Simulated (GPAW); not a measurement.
# MgO (honeycomb monolayer): G0W0 on several meshes in GPAW

Wanted: mesh dependence and cost of G0W0 for MgO (honeycomb monolayer).

Method: PBE and many-body steps on it, plane waves, in GPAW 26.7.0.

## 1. The starting structure

The cell holds 2 atoms: 1 Mg and 1 O. Its edges and angles: a = 3.299 Å, b = 3.299 Å, c = 11.400 Å, α = 90.0°, β = 90.0°, γ = 120.0°. Vacuum lies along c.

As a file:

```xyz
2
Lattice="3.2992 0.0000 0.0000 -1.6496 2.8572 0.0000 0.0000 0.0000 11.4000" Properties=species:S:1:pos:R:3
Mg    0.0000    1.9048    5.7003
O     1.6496    0.9524    5.6995
```

The structure was relaxed with PBE. The runs that relaxed it are not among those shown.

## 2. Empty states on the mesh, 12×12×1 mesh, 184 bands

This step: GPAW 26.7.0; DFT, PBE, plane waves, PAW.

The sums over transitions need many empty states on a uniform mesh; this step solves for them.

File run.py:

```python
import json
import numpy as np
from gpaw.mpi import world
from gpaw import GPAW

calc = GPAW('gs.gpw').fixed_density(kpts={'size': (12, 12, 1), 'gamma': True},
    nbands=214,
    convergence={'bands': 184},
    txt='nscf.txt')
calc.write('full.gpw', mode='all')
res = {}
kpts = calc.get_ibz_k_points()
res['kpts'] = kpts
res['eigenvalues'] = [calc.get_eigenvalues(kpt=k) for k in range(len(kpts))]
res['n_electrons'] = calc.get_number_of_electrons()

if world.rank == 0:
    with open('result.json', 'w') as f:
        json.dump(res, f, default=lambda x: x.tolist())
```

Command:

```bash
mpirun -n 4 gpaw python run.py
```

Numbers of over 12 decimals in the logs are rounded to 6 here.

Output:

```text
Diagonalizing LCAO Hamiltonian
Converting LCAO to pw mode
convergence criteria:
- Maximum integral of absolute [eigenst]ate change: 4e-08 eV^2 / valence electron
maximum number of iterations: 100

SCF iterations
|iter     |     time |      energy | eigst |  dens |
|iter:   1|  |             | +4.74 |       |
|iter:   2|  |             | +3.50 |       |
|iter:   3|  |             | +2.38 |       |
[...]
|iter:  13|  |             | -6.60 |       |
|iter:  14|  |             | -7.17 |       |
|iter:  15|  |             | -7.52c|       |
SCF steps: 15
  __  _  _
 | _ |_)|_||  |
 |__||  | ||/\| - 26.7.0

Input parameters:
  mode=PW(ecut=600.0),
  convergence={'bands': 184},
  gpts=array([20, 20, 70]),
  kpts=MonkhorstPack(size=(12, 12, 1), gamma=True),
  maxiter=100,
  nbands=214,
  occupations=Occupations(name='fermi-dirac', width=0.001, fixmagmom=False),
  parallel={},
  xc=XC(name='PBE')
# Writing to full.gpw (mode='all')
  [... matrices ...]

timing:  # [seconds]
  Total: 0.083  # ━━━━━━━━━━━━━━━━━━━━━━━━━━━━━━━━━━━━━━━━━━━━━━━━━━━━━━━━━━━
```

Elapsed: 1.9 min, on 4 MPI ranks of Arm Neoverse V1, shared host; peak memory 1.1 GiB.

Numbers from this step:

* gap: 3.375 eV
* k of the valence top: 0.3333, 0.3333, 0
* k of the conduction bottom: 0, 0, 0
* least direct gap: 3.696 eV
* k points computed: 19
* lowest point of the top converged band, above the valence top: 80.0446 eV

On this mesh the gap is 3.375 eV.

## 3. 12×12×1

Now the one-shot GW correction: screening in the RPA, then the self-energy of the levels asked for.

This step: G0W0 on PBE, plane waves, PAW.

File run.py:

```python
import json
import numpy as np
from gpaw.mpi import world
from gpaw.response.g0w0 import G0W0

gw = G0W0('full.gpw',
    filename='gw',
    kpts=[0, 9],
    bands=(6, 10),
    ecut=48,
    nbands=81,
    truncation='2D',
    integrate_gamma='sphere',
    q0_correction=True,
    frequencies={'type': 'nonlinear', 'domega0': 0.15, 'omega2': 15.0},
    eta=0.1,
    nblocksmax=True)
gw.calculate()
res = {mode: {k: v for k, v in r.items() if k != 'sigma_eskwn'}
       for mode, r in gw.all_results.items()}

if world.rank == 0:
    with open('result.json', 'w') as f:
        json.dump(res, f, default=lambda x: x.tolist())
```

Command:

```bash
mpirun -n 4 gpaw python run.py
```

Output:

```text
Using integrator: PointIntegrator
NonLinearFrequencyDescriptor(from 0.000 to 121.535 eV, 187 points)
Nonperiodic BCs:  [False False  True]
Using integrator: PointIntegrator
NonLinearFrequencyDescriptor(from 0.000 to 121.535 eV, 187 points)
Nonperiodic BCs:  [False False  True]
Applying analytical 2D correction to W:
    Evaluating Gamma point contribution to W on a 11x11x1 grid
  ___  _ _ _
 |   || | | |
 | | || | | |
 |__ ||_____|
 |___|

BZ k-points: Symmetries present (total): 6

  [... matrices ...]
144 k-points: 12 x 12 x 1 Monkhorst-Pack grid + [1/24,1/24,0.000000]
19 k-points in the irreducible part of the Brillouin zone
       k-points in crystal coordinates                weights
   0:    -0.00000000   -0.00000000    0.00000000          1/144
   1:     0.08333333   -0.00000000    0.00000000          6/144
   2:     0.16666667   -0.08333333    0.00000000          6/144
   3:     0.16666667   -0.00000000    0.00000000          6/144
   4:     0.25000000   -0.08333333    0.00000000         12/144
   5:     0.25000000   -0.00000000    0.00000000          6/144
   6:     0.33333333   -0.16666667    0.00000000          6/144
   7:     0.33333333   -0.08333333    0.00000000         12/144
   8:     0.33333333   -0.00000000    0.00000000          6/144
   9:     0.33333333    0.33333333    0.00000000          2/144
          ...
  18:     0.50000000    0.50000000    0.00000000          3/144

Distributing spins, k-points and bands (1 x 2 x 4) over 1 process
Number of blocks: 4

Quasi particle states:
k-points (IBZ indices): [0, 9]
Band range: (6, 10)
  [... matrices ...]
Computational parameters:
Plane wave cut-off: 48 eV
Number of bands: 81
Coulomb cutoff: 2D
Broadening: 0.1 eV

fxc modes: GW
Kernel: RPA
Using full-frequency real axis integration
Summing all q:

Calculating screened Coulomb potential
2D Coulomb truncation
NonLinearFrequencyDescriptor(from 0.000 to 121.535 eV, 187 points)
Removing empty qpoint cache files...

Calculating chi0 body with:
    Ground state adapter containing:
    Number of spins: 1
    Number of kpoints: 144
    Number of irreducible kpoints: 19
    Number of completely occupied states: 8
    Number of partially occupied states: 8
    Occupied states memory: 3.41796875 M / cpu

    Linear response parametrization:
    q_c: [-2.0816681711721685e-17, -2.0816681711721685e-17, 0.0]
    Number of frequency points: 187
    Planewave cutoff: 48.0
    Number of bands: 81
    Number of planewaves: 79
    Broadening (eta): 0.1
    comm.size: 4
    kncomm.size: 1
    blockcomm.size: 4

    Memory estimate of potentially large arrays:
        chi0_wGG: 4.452007 M / cpu
Integrating chi0 body.

Symmetries of q_c:
    Direct symmetries (Uq -> q): 6
    Indirect symmetries (TUq -> q): 6
In total 12 allowed symmetries.

  [... matrices ...]
19 groups of equivalent kpoints. 86.805556% reduction.

Integral kind: spectral function
Integrating chi0 head and wings.

Symmetries of q_c:
    Direct symmetries (Uq -> q): 6
    Indirect symmetries (TUq -> q): 6
In total 12 allowed symmetries.

  [... matrices ...]
19 groups of equivalent kpoints. 86.805556% reduction.

Integral kind: spectral function wings

Calculating chi0 body with:
    Ground state adapter containing:
    Number of spins: 1
    Number of kpoints: 144
    Number of irreducible kpoints: 19
    Number of completely occupied states: 8
    Number of partially occupied states: 8
[... the further q-points ...]

Results:
f:      Occupation numbers
eps:     KS-eigenvalues [eV]
vxc:     KS vxc [eV]
exx:     Exact exchange [eV]
sigma:   Self-energies [eV]
dsigma:  Self-energy derivatives
Z:       Renormalization factors
qp:      QP-energies [eV]

k-point 0 (0): (-0.000, -0.000, 0.000)                GW
band       f     eps     vxc     exx   sigma  dsigma       Z      qp
                                                                   GW
   6   1.000  -4.118 -20.033 -25.802   3.584  -0.294   0.773  -5.806
   7   1.000  -4.118 -20.033 -25.802   3.584  -0.294   0.773  -5.806
   8   0.000  -0.422  -6.024  -3.155  -1.526  -0.117   0.895   0.781
   9   0.000   1.457  -5.218  -3.101  -0.852  -0.113   0.898   2.594

k-point 1 (9): (0.333, 0.333, 0.000)                GW
band       f     eps     vxc     exx   sigma  dsigma       Z      qp
                                                                   GW
   6   1.000  -5.375 -18.104 -24.172   3.490  -0.321   0.757  -7.327
   7   1.000  -3.797 -18.419 -24.074   3.255  -0.295   0.772  -5.650
   8   0.000   4.880  -5.564  -2.033  -1.985  -0.163   0.860   6.208
   9   0.000   5.222  -7.418  -3.623  -1.933  -0.198   0.834   6.775
```

Wall time 2.8 min (4 MPI ranks); peak memory 2.1 GiB.

Numbers from this step:

* G0W0 gap on the points computed: 6.431 eV
* least direct G0W0 gap on the computed points: 6.587 eV
* Z at the valence top: 0.7723
* Z at the conduction bottom: 0.8954
* starting gap on the mesh: 3.375 eV
* k of the valence top: 0.3333, 0.3333, 0
* k of the conduction bottom: 0, 0, 0

The gap on the mesh goes from 3.38 eV to 6.43 eV, a correction of +3.06 eV.

## 4. Empty states on the mesh, 9×9×1 mesh, 91 bands

This step: DFT, PBE, plane waves, PAW.

File run.py:

```python
import json
import numpy as np
from gpaw.mpi import world
from gpaw import GPAW

calc = GPAW('gs.gpw').fixed_density(kpts={'size': (9, 9, 1), 'gamma': True},
    nbands=106,
    convergence={'bands': 91},
    txt='nscf.txt')
calc.write('full.gpw', mode='all')
res = {}
kpts = calc.get_ibz_k_points()
res['kpts'] = kpts
res['eigenvalues'] = [calc.get_eigenvalues(kpt=k) for k in range(len(kpts))]
res['n_electrons'] = calc.get_number_of_electrons()

if world.rank == 0:
    with open('result.json', 'w') as f:
        json.dump(res, f, default=lambda x: x.tolist())
```

Command:

```bash
mpirun -n 4 gpaw python run.py
```

Output:

```text
Diagonalizing LCAO Hamiltonian
Converting LCAO to pw mode
convergence criteria:
- Maximum integral of absolute [eigenst]ate change: 4e-08 eV^2 / valence electron
maximum number of iterations: 100

SCF iterations
|iter     |     time |      energy | eigst |  dens |
|iter:   1|  |             | +4.35 |       |
|iter:   2|  |             | +3.02 |       |
|iter:   3|  |             | +1.89 |       |
[...]
|iter:  13|  |             | -6.94 |       |
|iter:  14|  |             | -7.34 |       |
|iter:  15|  |             | -7.65c|       |
SCF steps: 15
  __  _  _
 | _ |_)|_||  |
 |__||  | ||/\| - 26.7.0

Input parameters:
  mode=PW(ecut=600.0),
  convergence={'bands': 91},
  gpts=array([20, 20, 70]),
  kpts=MonkhorstPack(size=(9, 9, 1), gamma=True),
  maxiter=100,
  nbands=106,
  occupations=Occupations(name='fermi-dirac', width=0.001, fixmagmom=False),
  parallel={},
  xc=XC(name='PBE')
# Writing to full.gpw (mode='all')
  [... matrices ...]

timing:  # [seconds]
  Total: 0.045  # ━━━━━━━━━━━━━━━━━━━━━━━━━━━━━━━━━━━━━━━━━━━━━━━━━━━━━━━━━━━
```

The job ended after 29 s (4 MPI ranks; peak memory 0.88 GiB; 1.9 min of CPU time).

This step gave:

| Item | Value |
| --- | --- |
| gap | 3.375 eV |
| k of the valence top | 0.3333, 0.3333, 0 |
| k of the conduction bottom | 0, 0, 0 |
| least direct gap | 3.696 eV |
| k points computed | 12 |
| lowest point of the top converged band, above the valence top | 48.87 eV |

On this mesh the gap is 3.375 eV.

## 5. 9×9×1

This step: G0W0 on PBE, plane waves, PAW.

File run.py:

```python
import json
import numpy as np
from gpaw.mpi import world
from gpaw.response.g0w0 import G0W0

gw = G0W0('full.gpw',
    filename='gw',
    kpts=[0, 6],
    bands=(6, 10),
    ecut=48,
    nbands=81,
    truncation='2D',
    integrate_gamma='sphere',
    q0_correction=True,
    frequencies={'type': 'nonlinear', 'domega0': 0.15, 'omega2': 15.0},
    eta=0.1,
    nblocksmax=True)
gw.calculate()
res = {mode: {k: v for k, v in r.items() if k != 'sigma_eskwn'}
       for mode, r in gw.all_results.items()}

if world.rank == 0:
    with open('result.json', 'w') as f:
        json.dump(res, f, default=lambda x: x.tolist())
```

Command:

```bash
mpirun -n 4 gpaw python run.py
```

Output:

```text
Using integrator: PointIntegrator
NonLinearFrequencyDescriptor(from 0.000 to 121.535 eV, 187 points)
Nonperiodic BCs:  [False False  True]
Using integrator: PointIntegrator
NonLinearFrequencyDescriptor(from 0.000 to 121.535 eV, 187 points)
Nonperiodic BCs:  [False False  True]
Applying analytical 2D correction to W:
    Evaluating Gamma point contribution to W on a 15x15x1 grid
  ___  _ _ _
 |   || | | |
 | | || | | |
 |__ ||_____|
 |___|

BZ k-points: Symmetries present (total): 6

  [... matrices ...]
81 k-points: 9 x 9 x 1 Monkhorst-Pack grid
12 k-points in the irreducible part of the Brillouin zone
       k-points in crystal coordinates                weights
   0:     0.00000000    0.00000000    0.00000000          1/81
   1:     0.11111111    0.00000000    0.00000000          6/81
   2:     0.22222222   -0.11111111    0.00000000          6/81
[...]
9:     0.44444444    0.00000000    0.00000000          6/81
          ...
  11:     0.44444444    0.44444444    0.00000000          6/81

Distributing spins, k-points and bands (1 x 2 x 4) over 1 process
Number of blocks: 4

Quasi particle states:
k-points (IBZ indices): [0, 6]
Band range: (6, 10)
  [... matrices ...]
Computational parameters:
Plane wave cut-off: 48 eV
Number of bands: 81
Coulomb cutoff: 2D
Broadening: 0.1 eV

fxc modes: GW
Kernel: RPA
Using full-frequency real axis integration
Summing all q:

Calculating screened Coulomb potential
2D Coulomb truncation
NonLinearFrequencyDescriptor(from 0.000 to 121.535 eV, 187 points)
Removing empty qpoint cache files...

Calculating chi0 body with:
    Ground state adapter containing:
    Number of spins: 1
    Number of kpoints: 81
    Number of irreducible kpoints: 12
    Number of completely occupied states: 8
[...]
q_c: [0.0, 0.0, 0.0]
    Number of frequency points: 187
    Planewave cutoff: 48.0
    Number of bands: 81
    Number of planewaves: 79
    Broadening (eta): 0.1
    comm.size: 4
    kncomm.size: 1
    blockcomm.size: 4

    Memory estimate of potentially large arrays:
        chi0_wGG: 4.452007 M / cpu
Integrating chi0 body.

Symmetries of q_c:
    Direct symmetries (Uq -> q): 6
    Indirect symmetries (TUq -> q): 6
In total 12 allowed symmetries.

  [... matrices ...]
12 groups of equivalent kpoints. 85.185185% reduction.

Integral kind: spectral function
Integrating chi0 head and wings.

Symmetries of q_c:
    Direct symmetries (Uq -> q): 6
    Indirect symmetries (TUq -> q): 6
In total 12 allowed symmetries.

  [... matrices ...]
12 groups of equivalent kpoints. 85.185185% reduction.

Integral kind: spectral function wings

Calculating chi0 body with:
    Ground state adapter containing:
    Number of spins: 1
    Number of kpoints: 81
    Number of irreducible kpoints: 12
    Number of completely occupied states: 8
    Number of partially occupied states: 8
    Occupied states memory: 3.41796875 M / cpu

[... the further q-points ...]

Results:
f:      Occupation numbers
eps:     KS-eigenvalues [eV]
vxc:     KS vxc [eV]
exx:     Exact exchange [eV]
sigma:   Self-energies [eV]
dsigma:  Self-energy derivatives
Z:       Renormalization factors
qp:      QP-energies [eV]

k-point 0 (0): (0.000, 0.000, 0.000)                GW
band       f     eps     vxc     exx   sigma  dsigma       Z      qp
                                                                   GW
   6   1.000  -4.118 -20.033 -25.802   3.568  -0.288   0.776  -5.827
   7   1.000  -4.118 -20.033 -25.802   3.568  -0.288   0.776  -5.827
   8   0.000  -0.422  -6.024  -3.154  -1.523  -0.111   0.900   0.790
[...]
k-point 1 (6): (0.333, 0.333, 0.000)                GW
band       f     eps     vxc     exx   sigma  dsigma       Z      qp
                                                                   GW
[...]
8   0.000   4.880  -5.564  -2.033  -1.979  -0.164   0.859   6.213
   9   0.000   5.222  -7.418  -3.623  -1.928  -0.201   0.833   6.776
```

Elapsed: 65 s, on 4 MPI ranks; peak memory 1.7 GiB; 4.3 min of CPU time.

Numbers from this step:

```
G0W0 gap on the points computed              : 6.468 eV
least direct G0W0 gap on the computed points : 6.617 eV
Z at the valence top                         : 0.7793
Z at the conduction bottom                   : 0.9002
starting gap on the mesh                     : 3.375 eV
k of the valence top                         : 0.3333, 0.3333, 0
k of the conduction bottom                   : 0, 0, 0
```

Against G0W0 in GPAW (12×12×1 mesh, 81 bands, screening to 48 eV, full frequency, Hilbert transform), the gap moves by +0.037 eV.

## 6. The runs together

Times are wall times on 4 MPI ranks of Arm Neoverse V1, shared host, good to a factor of about two.

| run | mesh | bands | screening cutoff (eV) | DFT gap (eV) | gap on the mesh (eV) | direct (eV) | time |
| --- | --- | --- | --- | --- | --- | --- | --- |
| 12×12×1 | 12×12×1 | 81 | 48 | 3.375 | 6.431 | 6.587 | 2.8 min |
| 9×9×1 | 9×9×1 | 81 | 48 | 3.375 | 6.468 | 6.617 | 65 s |

## 7. Summary of results

| Item | Value |
| --- | --- |
| 12×12×1 | 6.431 eV |
| 9×9×1 | 6.468 eV |
| known limits | not at the basis limit |

**Reading.** 9×9×1: +0.037 eV against 12×12×1. Bands and cutoff are finite, so the gap is not at the basis limit. The miss can reach some tenths of an eV and take either sign; the mesh is an error of its own. These stock PAW sets were not made for GW. In the G0W0 runs levels were corrected at 2 k points alone, so a gap called «on the mesh» is the least over those, and an edge elsewhere would be missed.

[Paths, hosts, dates, memory and timing lines, banners, echoed tables and standing remarks are left out of the program output.]

[Logs are printed without paths, hosts, clocks, repeated set-up lines and the standing remarks that a program may print on its own settings, such as how far it seeks lower states.]

[Runs of the session that timed out or met a known fault of the program may be left out.]

[Hosts, paths, dates, database ids (printed as entryN), source tags and the programs' standing remarks are cut or masked in the printed files.]
